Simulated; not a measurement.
# The antimonene bilayer (AB) between two gates

Aim: screening and gap of the neutral antimonene bilayer (AB) between oppositely charged gates.

Calculated with an electronic-structure code; plane-wave DFT, PBE-D3(BJ), built-in PAW.

Most raw output is cut from this account.

## (1) The starting structure

The cell holds 4 atoms: 4 Sb. Its edges and angles: a = 4.120 Å, b = 4.120 Å, c = 43.600 Å, α = 90.0°, β = 90.0°, γ = 120.0°. Regions: layer 1: antimonene, 2 atoms (2 Sb); layer 2: antimonene, 2 atoms (2 Sb). Vacuum lies along c.

## (2) Relaxation

The starting cell is a guess, so the in-plane lattice and the atoms are relaxed first, with the slab cut off from its images along the normal.

File input.yaml:

```yaml
crystal:
  lattice:
    - [4.12, 0.0, 0.0]
    - [-2.06, 3.5680246636, 0.0]
    - [0.0, 0.0, 43.5999999986]
  atoms:
    - { symbol: Sb, position: [0.6666666667, 0.3333333333, 0.4277522936] }
    - { symbol: Sb, position: [0.3333333333, 0.6666666667, 0.4655963303] }
    - { symbol: Sb, position: [0.0, 0.0, 0.5344036697] }
    - { symbol: Sb, position: [0.6666666667, 0.3333333333, 0.5722477064] }
  periodic: [true, true, false]
kpoints:
  mp_grid: { grid: [12, 12, 1] }
hamiltonian:
  xc: pbe
  dispersion: d3bj
scf:
  occupations: { method: fermi_dirac, width: 0.05 }
  convergence: { dr2_threshold: 1.0e-09 }
relax:
  f_tol: 0.004
  max_steps: 90
  cell: {}
output:
  write_potential: true
  write_density: true
  volumetric_format: npy
```

On the command line:

```sh
> dft run input.yaml --threads 4 --pin off --max-ram 16384MiB --backend cpu --events-out ev --progress --plain --runs-dir out
```

Elapsed: 62 s, on 4 threads of Arm Neoverse V1, shared host; peak memory 1.2 GiB.

Step by step:

| step | energy less that of the first step (eV) | largest force component (eV/Å) | volume (Å³) |
| --- | --- | --- | --- |
| 1 | 0.0000 | 0.2557 | 640.93 |
| 2 | -0.0544 | 0.3368 | 640.99 |
| 3 | -0.0984 | 0.1859 | 644.36 |
| 4 | -0.1110 | 0.0092 | 650.63 |
| 5 | -0.1164 | 0.0884 | 663.37 |
| 6 | -0.1175 | 0.0058 | 663.96 |
| 7 | -0.1175 | 0.0039 | 663.77 |
| 8* | -0.1183 | 0.0038 | 663.77 |

Relaxation steps marked * repeat the geometry before them on a plane-wave basis chosen anew for their cell, so energy and pressure can jump there.

The run keeps the 12 symmetry operations that it works with, so distortions that break them were not tested.

| cell as run | before | after | change |
| --- | --- | --- | --- |
| a (Å) | 4.120 | 4.193 | +1.8 % |
| b (Å) | 4.120 | 4.193 | +1.8 % |

The atoms that moved most (Å, along periodic axes as changes of fractional coordinates times the final cell, across vacuum about the mean position):

```csv
atom,dx,dy,dz,length
Sb1,0.000,0.000,0.407,0.407
Sb4,0.000,0.000,-0.407,0.407
Sb2,0.000,0.000,0.340,0.340
Sb3,0.000,0.000,-0.340,0.340
```

Final coordinates:

```xyz
4
Lattice="4.1928 0.0000 0.0000 -2.0964 3.6311 0.0000 0.0000 0.0000 43.6000" Properties=species:S:1:pos:R:3
Sb    2.0964    1.2104   19.0566
Sb    0.0000    2.4207   20.6405
Sb    0.0000    0.0000   22.9595
Sb    2.0964    1.2104   24.5434
```

This step gave:

| Property | Result |
| --- | --- |
| energy at zero smearing | -25939.0403 eV |

The lattice constant a goes from 4.120 to 4.193 Å.

## (3) Gated layer, displacement field 0, start network

The slab is cut off from its images along the normal. Two sheets of opposite charge stand for the gates, so the stack stays neutral in a displacement field; barriers ahead of the sheets keep electrons from leaking to them. The uncharged case sets the zero.

The cell differs from the one that the last finished run ended in (c 43.600 → 41.787 Å).

File input.yaml:

```yaml
crystal:
  lattice:
    - [4.1927781119, 0.0, 0.0]
    - [-2.0963890559, 3.6310523573, 0.0]
    - [0.0, 0.0, 41.7868934471]
  atoms:
    - { symbol: Sb, position: [0.6666666667, 0.3333333333, 0.4343467174] }
    - { symbol: Sb, position: [0.3333333333, 0.6666666667, 0.4722513506] }
    - { symbol: Sb, position: [0.0, 0.0, 0.5277486494] }
    - { symbol: Sb, position: [0.6666666667, 0.3333333333, 0.5656532826] }
  periodic: [true, true, false]
  symmetry: { detect: true }
kpoints:
  mp_grid: { grid: [42, 42, 1] }
  band_path:
    path: [[0, 0, 0], [0.5, 0, 0], [0.33333333, 0.33333333, 0], [0, 0, 0]]
    npoints: 16
hamiltonian:
  xc: pbe
  dispersion: d3bj
scf:
  occupations: { method: fermi_dirac, width: 0.02585 }
  convergence: { dr2_threshold: 1.0e-10 }
output:
  forces: true
  eigenvalues: true
  dos: { projected: true, e_range: [-3, 3], de: 0.01 }
  write_potential: true
  write_density: true
  volumetric_format: npy
  elf: true
external_charges:
  - { charge: 0, barrier: 10, axis: 3, height: 27.137, sigma: 0.25 }
  - { charge: 0, barrier: 10, axis: 3, height: 14.65, sigma: 0.25 }
```

Wall time 2.8 min (4 threads); peak memory 3.1 GiB.

Numbers from this step:

```
energy at zero smearing                                                             : -25939.0264 eV
gap along the path                                                                  : 0.1583 eV
smallest direct gap along the path                                                  : 0.5455 eV
gap, the smaller of path and mesh                                                   : 0.1368 eV
potential beyond the upper barrier and gate, less the barrier, from the Fermi level : 3.815 eV
```

Running mean over a fixed 2.8 Å (it still follows the layers) of the planar mean; beyond a gate it holds the 10 eV model barrier. Table of electron's electrostatic potential energy less the Fermi level by z:

z (Å), electron's electrostatic potential energy less the Fermi level (eV) and a bar from the least value:
```
        4       13.8 ##############################
        6       13.8 ##############################
        8       13.8 ##############################
       10       13.8 ##############################
       12       13.8 ##############################
       14       11.2 ##########################
       16        3.5 #############
       18       -3.3 #
       20       -3.8 #
       22       -4.1 
       24       -2.6 ###
       26        4.4 ##############
       28       11.9 ###########################
       30       13.8 ##############################
       32       13.8 ##############################
       34       13.8 ##############################
       36       13.8 ##############################
       38       13.8 ##############################
```

The density of states has structure finer than the step of the table below, so its rows give means over 0.1 eV, whole bins alone (the curve runs from -3 to 1.8 eV). Peaks (eV: height): -2.76: 5.76, -2.44: 8.44, -2.38: 9.49, -2.19: 6.25, 1.08: 5.73, 1.47: 6.17, 1.59: 7.30.

Table of density of states by energy, zero at the Fermi level of the run, which the smearing sets inside the gap; means over each step:

| energy (eV) | density of states (states/eV a cell) |
| --- | --- |
| -2.9 | 3.98 |
| -2.8 | 4.38 |
| -2.7 | 3.39 |
| -2.6 | 2.30 |
| -2.5 | 2.22 |
| -2.4 | 7.37 |
| -2.3 | 4.44 |
| -2.2 | 3.41 |
| -2.1 | 2.68 |
| -2.0 | 2.68 |
| -1.9 | 2.50 |
| -1.8 | 2.72 |
| -1.7 | 3.02 |
| -1.6 | 3.79 |
| -1.5 | 3.53 |
| -1.4 | 2.63 |
| -1.3 | 2.83 |
| -1.2 | 2.20 |
| -1.1 | 1.13 |
| -1.0 | 0.817 |
| -0.9 | 0.656 |
| -0.8 | 0.563 |
| -0.7 | 0.495 |
| -0.6 | 0.445 |
| -0.5 | 0.394 |
| -0.4 | 0.384 |
| -0.3 | 0.414 |
| -0.2 | 0.458 |
| -0.1 | 0.624 |
| 0.0 | 0 |
| 0.1 | 0.745 |
| 0.2 | 1.17 |
| 0.3 | 1.25 |
| 0.4 | 1.20 |
| 0.5 | 2.78 |
| 0.6 | 4.60 |
| 0.7 | 4.27 |
| 0.8 | 4.24 |
| 0.9 | 2.99 |
| 1.0 | 3.05 |
| 1.1 | 4.57 |
| 1.2 | 3.58 |
| 1.3 | 5.17 |
| 1.4 | 4.97 |
| 1.5 | 5.27 |
| 1.6 | 5.78 |
| 1.7 | 2.73 |

Projected DOS per atom over height of the atomic layer and energy from the Fermi level. Layers: Sb Sb Sb Sb from below.

Ten even steps from '0' (0.05 states/eV) to '9' (1.54 states/eV), each cell a mean:
```
6336
9559
8558
6446
6446
7557
2112
1001
0000
0000
0000
0000
1001
3113
5335
6446
4334
4334
6446
8558
5445
7557
```
Columns: height of the atomic layer (Å) from 18.1 to 23.6 (not evenly spaced); rows upwards: energy from the Fermi level (eV) from -2.98 to 1.77.

Electronic bands along the path, in eV, zero at the Fermi level of the run, which the smearing sets inside the gap:

```
  point  band 27  band 28  band 29  band 30  band 31  band 32  band 33  band 34
      Γ    -1.49    -1.18    -1.18    -0.40     0.15     0.99     0.99     1.87
halfway    -2.59    -1.98    -1.83    -1.23     0.41     1.55     1.57     2.17
      M    -3.20    -2.87    -2.36    -1.62     0.25     0.79     1.52     1.72
halfway    -3.60    -3.30    -2.32    -1.65     0.48     1.35     1.51     2.60
      K    -3.53    -2.76    -2.76    -2.18     0.98     0.98     1.68     3.46
halfway    -2.89    -2.87    -1.74    -0.91     0.53     1.49     1.81     2.25
      Γ    -1.49    -1.18    -1.18    -0.40     0.15     0.99     0.99     1.87
```

ELF in the ca plane at fractional y = 0.333, with atoms of Sb within 0.2 Å of it. It is the smooth field of the valence electrons, not physical close to the nuclei.

Ten even steps from '0' (0.00) to '9' (0.83), each cell a mean:
```
00000000136787655665421124566555788642000000
00000001368986433455310012454333589974100000
00000002579974100344200002443100379985200000
00000002589973000234200002333000269986310000
00000002479974101344210002443101479985200000
00000001368986433455310012454334589863100000
00000000135777655665431124566555777531000000
00000000001234445555543345556544432100000000
00000000000001123454554455454321100000000000
00000000000001123455554455555321100000000000
00000000001345555665543345566555543210000000
```
Columns run along c (16.0 Å, from fractional 0.30 to 0.69 of the cell), rows up along a (4.2 Å). Atoms in or near the plane, at fractional coordinates: Sb at (0.43, 0.67), Sb at (0.57, 0.67).

Valence density in the ca plane at fractional y = 0.333, with atoms of Sb within 0.2 Å of it. It is the smooth field of the valence electrons, not physical close to the nuclei.

Ten steps, logarithmic in the rise over the least value, from '0' (0 e/Å³) to '9' (19 e/Å³), each cell a mean:
```
00000000000001222111100001111222110000000000
00000000000012454211000000112454310000000000
00000000000124787421000000123787421000000000
00000000000125898521000000124899521000000000
00000000000124687421000000113687421000000000
00000000000012343211000000112344210000000000
00000000000001122111100001111222100000000000
00000000000000011111111111111110000000000000
00000000000000000111111111111100000000000000
00000000000000001111111111111100000000000000
00000000000000111111111111111111000000000000
```
Columns run along c (16.0 Å, from fractional 0.30 to 0.69 of the cell), rows up along a (4.2 Å). Atoms in or near the plane, at fractional coordinates: Sb at (0.43, 0.67), Sb at (0.57, 0.67).

Electrostatic potential energy in the ca plane at fractional y = 0.333, with atoms of Sb within 0.2 Å of it. With pseudopotentials it is smooth inside the atoms' cores, unlike the true potential.

Ten even steps from '0' (-31 eV) to '9' (10 eV), each cell a mean:
```
99999987777765444566667766665444567777779999
99999987777753100256777777653100256777779999
99999987777641000046777777641000046777779999
99999987777640000036777777640000036777779999
99999987777651000046777777651000046777779999
99999987777764101356777777664101356777779999
99999987777766545566667766666545667777779999
99999987777777666666666666566666777777779999
99999987777777776655566665556677777777779999
99999987777777776655566665556677777777779999
99999987777776666666666666666666677777779999
```
Columns run along c (16.0 Å, from fractional 0.30 to 0.69 of the cell; values clipped at the 3rd and 97th percentile), rows up along a (4.2 Å). Atoms in or near the plane, at fractional coordinates: Sb at (0.43, 0.67), Sb at (0.57, 0.67).

The gap, the smaller of path and mesh, is 0.137 eV.

## (4) Gated layer, displacement field 0.905 V/nm

input.yaml, as its differences from that of step 3:

```diff
@@ -26,3 +26,2 @@
   eigenvalues: true
-  dos: { projected: true, e_range: [-3, 3], de: 0.01 }
   write_potential: true
@@ -30,5 +29,6 @@
   volumetric_format: npy
-  elf: true
 external_charges:
   - { charge: 0, barrier: 10, axis: 3, height: 27.137, sigma: 0.25 }
+  - { charge: -0.007612, axis: 3, height: 28.637, sigma: 0.5 }
   - { charge: 0, barrier: 10, axis: 3, height: 14.65, sigma: 0.25 }
+  - { charge: 0.007612, axis: 3, height: 13.15, sigma: 0.5 }
```

The job ended after 3 min (4 threads; peak memory 2.8 GiB; 12 min of CPU time).

Numbers from this step:

```
energy at zero smearing                                                             : -25939.0241 eV
gap along the path                                                                  : 0.1584 eV
smallest direct gap along the path                                                  : 0.5458 eV
gap, the smaller of path and mesh                                                   : 0.1369 eV
potential beyond the upper barrier and gate, less the barrier, from the Fermi level : 4.149 eV
```

Electronic bands along the path, in eV, zero at the Fermi level of the run, which the smearing sets inside the gap:

```csv
point,band 27,band 28,band 29,band 30,band 31,band 32,band 33,band 34
Γ,-1.49,-1.18,-1.18,-0.40,0.15,0.99,0.99,1.87
halfway,-2.59,-1.98,-1.83,-1.23,0.41,1.55,1.57,2.17
M,-3.20,-2.87,-2.36,-1.62,0.25,0.79,1.52,1.72
halfway,-3.60,-3.30,-2.32,-1.65,0.48,1.35,1.51,2.60
K,-3.53,-2.76,-2.75,-2.18,0.97,0.98,1.68,3.46
halfway,-2.89,-2.87,-1.74,-0.91,0.53,1.49,1.81,2.25
Γ,-1.49,-1.18,-1.18,-0.40,0.15,0.99,0.99,1.87
```

The gap, the smaller of path and mesh, is 0.137 eV.

## (5) Gated layer, displacement field 1.81 V/nm

input.yaml, as its differences from that of step 4:

```diff
@@ -31,4 +31,4 @@
   - { charge: 0, barrier: 10, axis: 3, height: 27.137, sigma: 0.25 }
-  - { charge: -0.007612, axis: 3, height: 28.637, sigma: 0.5 }
+  - { charge: -0.015224, axis: 3, height: 28.637, sigma: 0.5 }
   - { charge: 0, barrier: 10, axis: 3, height: 14.65, sigma: 0.25 }
-  - { charge: 0.007612, axis: 3, height: 13.15, sigma: 0.5 }
+  - { charge: 0.015224, axis: 3, height: 13.15, sigma: 0.5 }
```

It took 3.1 min on 4 threads; peak memory 2.8 GiB.

The gap, the smaller of path and mesh, is 0.137 eV.

## (6) Gated layer, displacement field 2.71 V/nm

input.yaml, as its differences from that of step 5:

```diff
@@ -31,4 +31,4 @@
   - { charge: 0, barrier: 10, axis: 3, height: 27.137, sigma: 0.25 }
-  - { charge: -0.015224, axis: 3, height: 28.637, sigma: 0.5 }
+  - { charge: -0.022836, axis: 3, height: 28.637, sigma: 0.5 }
   - { charge: 0, barrier: 10, axis: 3, height: 14.65, sigma: 0.25 }
-  - { charge: 0.015224, axis: 3, height: 13.15, sigma: 0.5 }
+  - { charge: 0.022836, axis: 3, height: 13.15, sigma: 0.5 }
```

The job ended after 3.2 min (4 threads; peak memory 2.8 GiB; 13 min of CPU time).

Electronic bands along the path, in eV, zero at the Fermi level of the run, which the smearing sets inside the gap:

| point | band 27 | band 28 | band 29 | band 30 | band 31 | band 32 | band 33 | band 34 |
| --- | --- | --- | --- | --- | --- | --- | --- | --- |
| Γ | -1.49 | -1.18 | -1.18 | -0.40 | 0.15 | 0.99 | 0.99 | 1.87 |
| halfway | -2.59 | -1.98 | -1.83 | -1.23 | 0.41 | 1.55 | 1.57 | 2.17 |
| M | -3.20 | -2.87 | -2.36 | -1.62 | 0.25 | 0.79 | 1.52 | 1.72 |
| halfway | -3.60 | -3.30 | -2.32 | -1.65 | 0.48 | 1.35 | 1.51 | 2.60 |
| K | -3.53 | -2.76 | -2.75 | -2.18 | 0.97 | 0.98 | 1.68 | 3.45 |
| halfway | -2.89 | -2.86 | -1.74 | -0.91 | 0.53 | 1.49 | 1.81 | 2.25 |
| Γ | -1.49 | -1.18 | -1.18 | -0.40 | 0.15 | 0.99 | 0.99 | 1.87 |

The gap, the smaller of path and mesh, is 0.137 eV.

## (7) Gated layer, displacement field 3.62 V/nm

input.yaml, as its differences from that of step 6:

```diff
@@ -26,2 +26,3 @@
   eigenvalues: true
+  dos: { projected: true, e_range: [-3, 3], de: 0.01 }
   write_potential: true
@@ -29,6 +30,7 @@
   volumetric_format: npy
+  elf: true
 external_charges:
   - { charge: 0, barrier: 10, axis: 3, height: 27.137, sigma: 0.25 }
-  - { charge: -0.022836, axis: 3, height: 28.637, sigma: 0.5 }
+  - { charge: -0.030448, axis: 3, height: 28.637, sigma: 0.5 }
   - { charge: 0, barrier: 10, axis: 3, height: 14.65, sigma: 0.25 }
-  - { charge: 0.022836, axis: 3, height: 13.15, sigma: 0.5 }
+  - { charge: 0.030448, axis: 3, height: 13.15, sigma: 0.5 }
```

Wall time 3 min (4 threads); peak memory 2.8 GiB.

Running mean over a fixed 2.8 Å (it still follows the layers) of the planar mean; beyond a gate it holds the 10 eV model barrier. Table of electron's electrostatic potential energy less the Fermi level by z:

z (Å), electron's electrostatic potential energy less the Fermi level (eV) and a bar from the least value:
```
        4       12.5 ##########################
        6       12.5 ##########################
        8       12.5 ##########################
       10       12.5 ##########################
       12       12.5 ##########################
       14       10.2 ######################
       16        3.1 ###########
       18       -3.4 #
       20       -3.8 
       22       -4.1 
       24       -2.6 ##
       26        4.8 ##############
       28       13.0 ###########################
       30       15.2 ##############################
       32       15.2 ##############################
       34       15.2 ##############################
       36       15.2 ##############################
       38       15.2 ##############################
```

The gap, the smaller of path and mesh, is 0.137 eV.

## (8) Gated layer, displacement field -1.81 V/nm

input.yaml, as its differences from that of step 7:

```diff
@@ -33,4 +33,4 @@
   - { charge: 0, barrier: 10, axis: 3, height: 27.137, sigma: 0.25 }
-  - { charge: -0.030448, axis: 3, height: 28.637, sigma: 0.5 }
+  - { charge: 0.015224, axis: 3, height: 28.637, sigma: 0.5 }
   - { charge: 0, barrier: 10, axis: 3, height: 14.65, sigma: 0.25 }
-  - { charge: 0.030448, axis: 3, height: 13.15, sigma: 0.5 }
+  - { charge: -0.015224, axis: 3, height: 13.15, sigma: 0.5 }
```

Wall time 3.3 min (4 threads); peak memory 2.8 GiB.

(Continued in part 2 of 2.)

[Logs are printed without paths, hosts, clocks, repeated set-up lines and the standing remarks that a program may print on its own settings, such as how far it seeks lower states.]

[Hosts, paths, dates, database ids (printed as entryN), source tags and the programs' standing remarks are cut or masked in the printed files.]

[Maps of the electrostatic potential energy from the program leave out the sawtooth potential of an applied field or a dipole correction, so their vacuum need not be flat; planar profiles and work functions include it.]
